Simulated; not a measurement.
## TiSe2 (1H sheet): how robust is the cRPA U?

Wanted: the sensitivity and cost of U and J for TiSe2 (1H sheet).

Calculated with an electronic-structure code; constrained RPA on PBE, plane waves, PAW.

## 1. The structure

The cell holds 3 atoms: 1 Ti and 2 Se. Cell: a = 3.493 Å, b = 3.493 Å, c = 30.368 Å, α = 90.0°, β = 90.0°, γ = 120.0°. Vacuum lies along c.

The structure was relaxed with PBE. The structure was generated from a model, not taken from a measurement. The runs that relaxed it are not among those shown. The program's search for lower electronic states was switched off, so nothing shows that the state found is the lowest. The default PAW set here is soft_2. Its files were made with PBE. The Coulomb interaction is cut off across the vacuum.

## 2. Base: Ti d, bands c1 to c5, 6×6×1 mesh, medium accuracy

Constrained RPA screens the interaction with every transition except those inside the target bands, which a later many-body model would treat itself.

File input.yaml:

```yaml
crystal:
  lattice:
    - [-3.02516124, 1.74657765, 0.0]
    - [0.0, -3.49315531, 0.0]
    - [0.0, 0.0, 30.36808379]
  atoms:
    - { symbol: Ti, position: [0.0, 0.0, 0.3120989803] }
    - { symbol: Se, position: [0.3333333333, 0.6666666667, 0.3654048264] }
    - { symbol: Se, position: [0.3333333333, 0.6666666667, 0.2587931342] }
  periodic: [true, true, false]
kpoints:
  mp_grid: { grid: [9, 9, 1] }
hamiltonian:
  xc: pbe
scf:
  occupations: { method: gaussian, width: 0.08 }
  n_extra_bands: 19
  max_iter: 150
  lower_state_search: "off"
output:
  crpa:
    kmesh: [6, 6, 1]
    target_bands: [c1, c5]
    projections: [{ species: Ti, l: d, shell: 3 }]
  local_orbitals:
    kmesh: [12, 12, 1]
    orbitals: [{ species: Ti, l: d, shell: 3 }]
    window: { bands: [c1, c5] }
    seedname: lo
```

Started as:

```
$ dft run input.yaml --threads 8 --pin off --max-ram 14745MiB --backend cpu --events-out ev --progress --plain --runs-dir out
```

Numbers of over 12 decimals in the logs are rounded to 6 here.

The program printed:

```text
scf.n_extra_bands = 19 over 22 filled bands (N_el = 44.0): the run solves 41 bands
Engine: dft, aarch64-unknown-linux-gnu
Pseudopotentials: kind: paw
Pseudopotential: Ti, paw, valence charge 12, recommended cutoff 420 eV (normal), Ti.paw
Pseudopotential: Se, paw, valence charge 16, recommended cutoff 420 eV (normal), Se.paw
Functional definition: PBE
  parameter kappa = 0.804
  parameter beta = 0.066725
  exchange = pbe_x(kappa = kappa, mu = beta*pi^2/3)
  correlation = pbe_c(beta = beta)
Crystal: 3 atoms, lattice volume = 320.910 Å³
Basis set: ecut = 420 eV, 6239 PW (Γ)
Bands: 41, of which v1, the nominal top of the filled ones, is band 22 counted from 1 (21 counted from 0)
Symmetry: 12 space group operations
Space group: P-6m2 (ITA 187), of the structure as read, at distance tolerance 6.8e-5 Å
k-points: 12 of 81 (time reversal used)
Non-local potential: Ti, projectors of the file, l = 0: 3, l = 1: 2, l = 2: 3, l = 3: 1
Non-local potential: Se, projectors of the file, l = 0: 2, l = 1: 2, l = 2: 3, l = 3: 1
PAW form: soft (Blöchl's): semilocal exchange-correlation on the pseudo side does not see the compensation charge
PAW one-centre angular grid: Ti, 590 points (default); XC on 64 Gauss nodes
PAW one-centre angular grid: Se, 590 points (default); XC on 64 Gauss nodes
Initial density: superposition of atomic densities (neutral atoms: chi_scale 0, normalization atom), corrected by the library's trained network
Initial wavefunctions: pseudopotential atomic-orbital guess
Functional: x = pbe(κ = 0.804, μ = 0.219515), c = pbe(β = 0.066725)
SCF iter   1: F=—  HF=-13440.837461 eV  |F-HF|=—  |Δ(HF+E_count)|=         —  Δρ=2.95e-3  dr2=5.26e-2  ethr=1.77e-3  ⟨swp⟩=9.7  Hψ=3096  notcnv=0  defer=72
preconditioner: auto → Resta (q_TF=auto, 1.959 Å⁻¹)  ε∞=1.5  [insulator: Δε(μ)=0.639 eV  Ē_g=11.989 eV  σ=0.080 eV  W_gap=1.00  n_scr=18 (ndim 8)  ℏωp=8.3 eV  f_vac=0.771  D(μ)=0.00/eV (n_scr^D=0)  ε∞_Penn≈1.5  vacuum switching on, ρ_ref=1.0e-2 e/Å³]
SCF iter   2: F=—  HF=-13440.856818 eV  |F-HF|=—  |Δ(HF+E_count)|=   1.94e-2  Δρ=5.87e-3  dr2=2.51e-1  ethr=1.19e-4  ⟨swp⟩=2.9  Hψ=796  notcnv=0  defer=165
SCF iter   3: F=—  HF=-13440.833984 eV  |F-HF|=—  |Δ(HF+E_count)|=   2.28e-2  Δρ=1.78e-3  dr2=1.89e-2  ethr=1.19e-4  ⟨swp⟩=2.8  Hψ=551  notcnv=0  defer=165
SCF iter   4: F=—  HF=-13440.833276 eV  |F-HF|=—  |Δ(HF+E_count)|=   7.08e-4  Δρ=4.32e-4  dr2=6.64e-4  ethr=4.29e-5  ⟨swp⟩=1.8  Hψ=411  notcnv=0  defer=165
SCF iter   5: F=—  HF=-13440.833613 eV  |F-HF|=—  |Δ(HF+E_count)|=   3.37e-4  Δρ=1.09e-4  dr2=1.96e-5  ethr=1.51e-6  ⟨swp⟩=2.4  Hψ=493  notcnv=0  defer=165
SCF iter   6: F=—  HF=-13440.833638 eV  |F-HF|=—  |Δ(HF+E_count)|=   2.45e-5  Δρ=2.10e-5  dr2=1.25e-6  ethr=4.46e-8  ⟨swp⟩=3.2  Hψ=840  notcnv=0  defer=168
SCF iter   7: F=—  HF=-13440.833636 eV  |F-HF|=—  |Δ(HF+E_count)|=   1.36e-6  Δρ=1.00e-5  dr2=3.31e-7  ethr=2.83e-9  ⟨swp⟩=3.0  Hψ=660  notcnv=0  defer=168
SCF iter   8: F=-13440.833636 eV  HF=-13440.833636 eV  |F-HF|=1.33e-8  |Δ(HF+E_count)|=   3.31e-8  Δρ=1.91e-6  dr2=9.29e-9  ethr=2.27e-10  ⟨swp⟩=19.2  Hψ=3644  notcnv=0
SCF 1 converged in 8 iterations: F = -13440.833636 eV  dr2 = 9.29e-9
[...]
NSCF: frozen V_eff on 22 k-points
NSCF: frozen V_eff on 7 k-points
[...]
cRPA screening: q 1/36
cRPA screening: q 2/36
cRPA screening: q 8/36 (q-point 3)
cRPA screening: q 14/36 (q-point 4)
cRPA screening: q 17/36 (q-point 8)
cRPA screening: q 23/36 (q-point 9)
cRPA screening: q 35/36 (q-point 15)
SCF converged after 8 iterations
Free energy (F): -13440.833636 eV
Harris-Foulkes:  -13440.833636 eV  (|F-HF|=1.33e-8)
Internal energy: -13440.833636 eV  (E = F + TS)
E sigma→0 (E₀):  -13440.833636 eV
Fermi energy:    -5.870640 eV
--- Per-component energies (eV) ---
  E_band       = -1581.100309
  E_kinetic    = 508.875036
  E_local      = -103648.041719  (includes V_loc(G=0)·N_el)
  E_nonlocal   = -1184.493023
  E_hartree    = 51396.417736
  E_xc         = -306.393811
  E_vxc        = -318.894999  (∫ρ·V_xc dr)
  E_paw        = -4869.256829  (= ΣΔE_a)
  E_vpaw       = 268.612545  (= ΣTr[D̂ρ^β])
  E_aug_tail   = -0.001112  (compensation charges beyond the density's cutoff)
  E_ewald      = 44662.060086
  E_smearing   = -0.000000  (= −TS)
  E_closure    = -0.000000  (closes the sum)
  Σ components = -13440.833636   (vs F -13440.833636, Δ=0.00e0)
--- Band table (eV; the first three rows and the last of 12) ---
  k-point 0: bands = [... 18 lower, -7.0325, -6.7392, -6.1711, -6.1711, -4.6845, -3.0473, -3.0473, -2.8606, ... 15 higher]
  k-point 1: bands = [... 18 lower, -6.9975, -6.9629, -6.3823, -6.2246, -4.7947, -3.3289, -3.2198, -3.0445, ... 15 higher]
  k-point 2: bands = [... 18 lower, -7.7523, -6.8242, -6.7896, -6.4360, -5.1660, -3.4973, -3.4211, -3.3406, ... 15 higher]
  k-point 11: bands = [... 18 lower, -9.1613, -8.5507, -8.1658, -6.7015, -4.9451, -4.0714, -3.1078, -2.9140, ... 15 higher]
  the weakly bound empty levels are not read free of the cell's end (no_gap_told)
--- cRPA (band scheme, projected local orbitals): target bands 23..27 (1-based), 5 Wannier function(s), 6×6×1 mesh, 54 bands' worth read of 59 solved, ecut_chi 136.0 eV, v(q+G=0) probe_charge, pair densities all_electron ---
  χ-basis size per q: N_G = 1125..1191
  window electrons = 0.0000, filled by tetrahedron_uncorrected; constrained ε̄⁻¹(q = 0, 0) head = 0.412242; min gauge Gram eig = 0.4263
  Kanamori averages over each shell's own Wannier functions (sites counted from 0, functions from 1):
    Site 0, 3D, 5 of 5 d orbitals (Wannier functions 1, 2, 3, 4, 5; wannier90's mr 1, 2, 3, 4, 5):
      screened: U = 2.0131 eV, U' = 1.4606 eV, J = 0.2545 eV
      screened d-shell averages: U_bar = F0 = 1.5711 eV, J_bar = 0.3650 eV
      screened, to within: U = 3.3e-3 eV, U' = 3.3e-3 eV, J = 5.2e-4 eV
      screened d-shell averages, to within: U_bar = 2.3e-3 eV, J_bar = 7.6e-4 eV
      bare: V = 12.2026 eV, V' = 11.3476 eV, J = 0.3849 eV
      bare d-shell averages: V_bar = F0 = 11.5186 eV, J_bar = 0.5560 eV
  Hermiticity witness max|P − P†| over intra, direct and exchange elements: 2.31e-14 eV (screened), 1.78e-15 eV (bare)
  Reality witness max|Im| over intra, direct and exchange elements: 1.03e-9 eV (screened), 1.71e-16 eV (bare)
```

Elapsed: 2.9 min, on 8 threads of Arm Neoverse V1, shared host; peak memory 2.8 GiB; 22 min of CPU time.

The column dr2 measures how far the density is from self-consistency, as an energy; F and HF (Harris–Foulkes) agree once it is small.

This step gave:

```
U                                                 : 2.013 eV
U prime (inter-orbital)                           : 1.461 eV
J                                                 : 0.2545 eV
bare V                                            : 12.20 eV
bare J                                            : 0.3849 eV
stated bound on U                                 : 0.003240 eV
U over bare V                                     : 0.1650
electrons in the window                           : 0
head of the constrained inverse dielectric matrix : 0.4122
least eigenvalue of the projection's overlap      : 0.4263
target functions                                  : 5
bands in the sums                                 : 54
r.m.s. miss of the model bands                    : 0.001223 eV
width of the target bands                         : 3.391 eV
weight of the projected orbitals in the window    : 0.6828
```

On the Ti d shell, screening brings the on-site interaction from 12.2 eV down to U = 2.01 eV.

## 3. Changed: 9×9×1 mesh

Edit input.yaml of step 2 so:

```diff
@@ -21,9 +21,4 @@
   crpa:
-    kmesh: [6, 6, 1]
+    kmesh: [9, 9, 1]
     target_bands: [c1, c5]
     projections: [{ species: Ti, l: d, shell: 3 }]
-  local_orbitals:
-    kmesh: [12, 12, 1]
-    orbitals: [{ species: Ti, l: d, shell: 3 }]
-    window: { bands: [c1, c5] }
-    seedname: lo
```

The program printed:

```text
[...]
Crystal: 3 atoms, lattice volume = 320.910 Å³
Basis set: ecut = 420 eV, 6239 PW (Γ)
Bands: 41, of which v1, the nominal top of the filled ones, is band 22 counted from 1 (21 counted from 0)
Symmetry: 12 space group operations
[...]
k-points: 12 of 81 (time reversal used)
[...]
SCF iter   1: F=—  HF=-13440.837461 eV  |F-HF|=—  |Δ(HF+E_count)|=         —  Δρ=2.95e-3  dr2=5.26e-2  ethr=1.77e-3  ⟨swp⟩=9.7  Hψ=3096  notcnv=0  defer=72
[...]
SCF iter   8: F=-13440.833636 eV  HF=-13440.833636 eV  |F-HF|=1.33e-8  |Δ(HF+E_count)|=   3.31e-8  Δρ=1.91e-6  dr2=9.29e-9  ethr=2.27e-10  ⟨swp⟩=19.2  Hψ=3644  notcnv=0
SCF 1 converged in 8 iterations: F = -13440.833636 eV  dr2 = 9.29e-9
[...]
NSCF: frozen V_eff on 12 k-points
[...]
cRPA screening: q 1/81
cRPA screening: q 2/81
cRPA screening: q 8/81 (q-point 3)
cRPA screening: q 14/81 (q-point 4)
[...]
--- Band table (eV; the first three rows and the last of 12) ---
  k-point 0: bands = [... 18 lower, -7.0325, -6.7392, -6.1711, -6.1711, -4.6845, -3.0473, -3.0473, -2.8606, ... 15 higher]
  k-point 1: bands = [... 18 lower, -6.9975, -6.9629, -6.3823, -6.2246, -4.7947, -3.3289, -3.2198, -3.0445, ... 15 higher]
  k-point 2: bands = [... 18 lower, -7.7523, -6.8242, -6.7896, -6.4360, -5.1660, -3.4973, -3.4211, -3.3406, ... 15 higher]
  k-point 11: bands = [... 18 lower, -9.1613, -8.5507, -8.1658, -6.7015, -4.9451, -4.0714, -3.1078, -2.9140, ... 15 higher]
  the weakly bound empty levels are not read free of the cell's end (no_gap_told)
[...]
χ-basis size per q: N_G = 1125..1191
[...]
screened: U = 2.0722 eV, U' = 1.5207 eV, J = 0.2542 eV
      screened d-shell averages: U_bar = F0 = 1.6310 eV, J_bar = 0.3645 eV
      screened, to within: U = 3.4e-3 eV, U' = 3.3e-3 eV, J = 5.0e-4 eV
      screened d-shell averages, to within: U_bar = 2.4e-3 eV, J_bar = 7.4e-4 eV
      bare: V = 12.1738 eV, V' = 11.3196 eV, J = 0.3847 eV
      bare d-shell averages: V_bar = F0 = 11.4904 eV, J_bar = 0.5555 eV
[...]
[key lines of the parts left out:]
SCF converged after 8 iterations
Free energy (F): -13440.833636 eV
Fermi energy:    -5.870640 eV
```

Elapsed: 9.1 min, on 8 threads; peak memory 3.2 GiB.

This step gave:

```
U                                                 : 2.072 eV
U prime (inter-orbital)                           : 1.521 eV
J                                                 : 0.2542 eV
bare V                                            : 12.17 eV
bare J                                            : 0.3847 eV
stated bound on U                                 : 0.003301 eV
U over bare V                                     : 0.1702
electrons in the window                           : 0
head of the constrained inverse dielectric matrix : 0.4381
least eigenvalue of the projection's overlap      : 0.4263
target functions                                  : 5
bands in the sums                                 : 54
width of the target bands                         : 3.391 eV
weight of the projected orbitals in the window    : 0.6828
```

On the Ti d shell, screening brings the on-site interaction from 12.2 eV down to U = 2.07 eV.

## 4. Changed: 3×3×1 mesh

Edit input.yaml of step 3 so:

```diff
@@ -21,3 +21,3 @@
   crpa:
-    kmesh: [9, 9, 1]
+    kmesh: [3, 3, 1]
     target_bands: [c1, c5]
```

The program printed:

```text
[...]
Crystal: 3 atoms, lattice volume = 320.910 Å³
Basis set: ecut = 420 eV, 6239 PW (Γ)
Bands: 41, of which v1, the nominal top of the filled ones, is band 22 counted from 1 (21 counted from 0)
Symmetry: 12 space group operations
[...]
k-points: 12 of 81 (time reversal used)
[...]
χ-basis size per q: N_G = 1125..1191
[...]
screened: U = 1.8522 eV, U' = 1.3082 eV, J = 0.2457 eV
      screened d-shell averages: U_bar = F0 = 1.4170 eV, J_bar = 0.3545 eV
      screened, to within: U = 3.6e-3 eV, U' = 3.6e-3 eV, J = 5.7e-4 eV
      screened d-shell averages, to within: U_bar = 2.5e-3 eV, J_bar = 8.4e-4 eV
      bare: V = 12.2407 eV, V' = 11.3821 eV, J = 0.3787 eV
      bare d-shell averages: V_bar = F0 = 11.5538 eV, J_bar = 0.5504 eV
[...]
[key lines of the parts left out:]
SCF converged after 8 iterations
Free energy (F): -13440.833636 eV
Fermi energy:    -5.870640 eV
```

Wall time 39 s (8 threads); peak memory 2.7 GiB; 4.6 min of CPU time.

Numbers from this step:

* U: 1.852 eV
* U prime (inter-orbital): 1.308 eV
* J: 0.2457 eV
* bare V: 12.24 eV
* bare J: 0.3787 eV
* stated bound on U: 0.003565 eV
* U over bare V: 0.1513
* electrons in the window: 0
* head of the constrained inverse dielectric matrix: 0.3802
* least eigenvalue of the projection's overlap: 0.4263
* target functions: 5
* bands in the sums: 54
* width of the target bands: 3.391 eV
* weight of the projected orbitals in the window: 0.6828

On the Ti d shell, screening brings the on-site interaction from 12.2 eV down to U = 1.85 eV.

## 5. Changed: smooth pair densities

Edit input.yaml of step 4 so:

```diff
@@ -21,4 +21,5 @@
   crpa:
-    kmesh: [3, 3, 1]
+    kmesh: [6, 6, 1]
     target_bands: [c1, c5]
     projections: [{ species: Ti, l: d, shell: 3 }]
+    pair_densities: pseudo
```

The program printed:

```text
[...]
Crystal: 3 atoms, lattice volume = 320.910 Å³
Basis set: ecut = 420 eV, 6239 PW (Γ)
Bands: 41, of which v1, the nominal top of the filled ones, is band 22 counted from 1 (21 counted from 0)
Symmetry: 12 space group operations
[...]
k-points: 12 of 81 (time reversal used)
[...]
screened, to within: U = 2.4e-3 eV, U' = 2.3e-3 eV, J = 2.7e-4 eV
      screened d-shell averages, to within: U_bar = 1.9e-3 eV, J_bar = 4.0e-4 eV
      screened, sum over states alone: U = 2.1588 eV, U' = 1.4815 eV, J = 0.3213 eV
      screened d-shell averages, sum over states alone: U_bar = F0 = 1.6169 eV, J_bar = 0.4568 eV
      bare: V = 12.2026 eV, V' = 11.3476 eV, J = 0.3849 eV
      bare d-shell averages: V_bar = F0 = 11.5186 eV, J_bar = 0.5560 eV
[...]
[key lines of the parts left out:]
SCF converged after 8 iterations
Free energy (F): -13440.833636 eV
Fermi energy:    -5.870640 eV
```

Run time: 2.6 min. Hardware: 8 threads; peak memory 2.6 GiB.

Numbers from this step:

| Quantity | Value |
| --- | --- |
| U | 2.022 eV |
| U prime (inter-orbital) | 1.459 eV |
| J | 0.2591 eV |
| bare V | 12.20 eV |
| bare J | 0.3849 eV |
| stated bound on U | 0.002308 eV |
| U over bare V | 0.1657 |
| electrons in the window | 0 |
| head of the constrained inverse dielectric matrix | 0.4123 |
| least eigenvalue of the projection's overlap | 0.4263 |
| target functions | 5 |
| bands in the sums | 54 |
| width of the target bands | 3.391 eV |
| weight of the projected orbitals in the window | 0.6828 |

On the Ti d shell, screening brings the on-site interaction from 12.2 eV down to U = 2.02 eV.

## 6. Changed: sums over states

Edit input.yaml of step 5 so:

```diff
@@ -24,2 +24,4 @@
     projections: [{ species: Ti, l: d, shell: 3 }]
-    pair_densities: pseudo
+    accuracy: sum_over_states
+    n_empty_bands: 88
+    ecut_chi: 70
```

The program printed:

```text
[...]
Crystal: 3 atoms, lattice volume = 320.910 Å³
Basis set: ecut = 420 eV, 6239 PW (Γ)
Bands: 41, of which v1, the nominal top of the filled ones, is band 22 counted from 1 (21 counted from 0)
Symmetry: 12 space group operations
[...]
k-points: 12 of 81 (time reversal used)
[...]
χ-basis size per q: N_G = 384..467
[...]
U and J over all bands: no bound (output.crpa.accuracy: sum_over_states); those below are of the sums over the bands read on the sphere of ecut_chi, with what the atoms add
[...]
screened: U = 2.1260 eV, U' = 1.4894 eV, J = 0.3056 eV
      screened d-shell averages: U_bar = F0 = 1.6167 eV, J_bar = 0.4329 eV
      bare: V = 12.2026 eV, V' = 11.3476 eV, J = 0.3849 eV
      bare d-shell averages: V_bar = F0 = 11.5186 eV, J_bar = 0.5560 eV
[...]
[key lines of the parts left out:]
SCF converged after 8 iterations
Free energy (F): -13440.833636 eV
Fermi energy:    -5.870640 eV
```

The job ended after 18 s (8 threads; peak memory 1.9 GiB).

This variant gives U = 2.13 eV against 2.01 eV. It is a finite sum over empty states with no bound on its error and stays out of the table below.

[end of part 1 of 2]

[Paths, hosts, dates, memory and timing lines, banners, echoed tables and standing remarks are left out of the program output.]

[Logs are printed without paths, hosts, clocks, repeated set-up lines and the standing remarks that a program may print on its own settings, such as how far it seeks lower states.]

[Runs of the session that timed out or met a known fault of the program may be left out.]

[Hosts, paths, dates, database ids (printed as entryN), source tags and the programs' standing remarks are cut or masked in the printed files.]
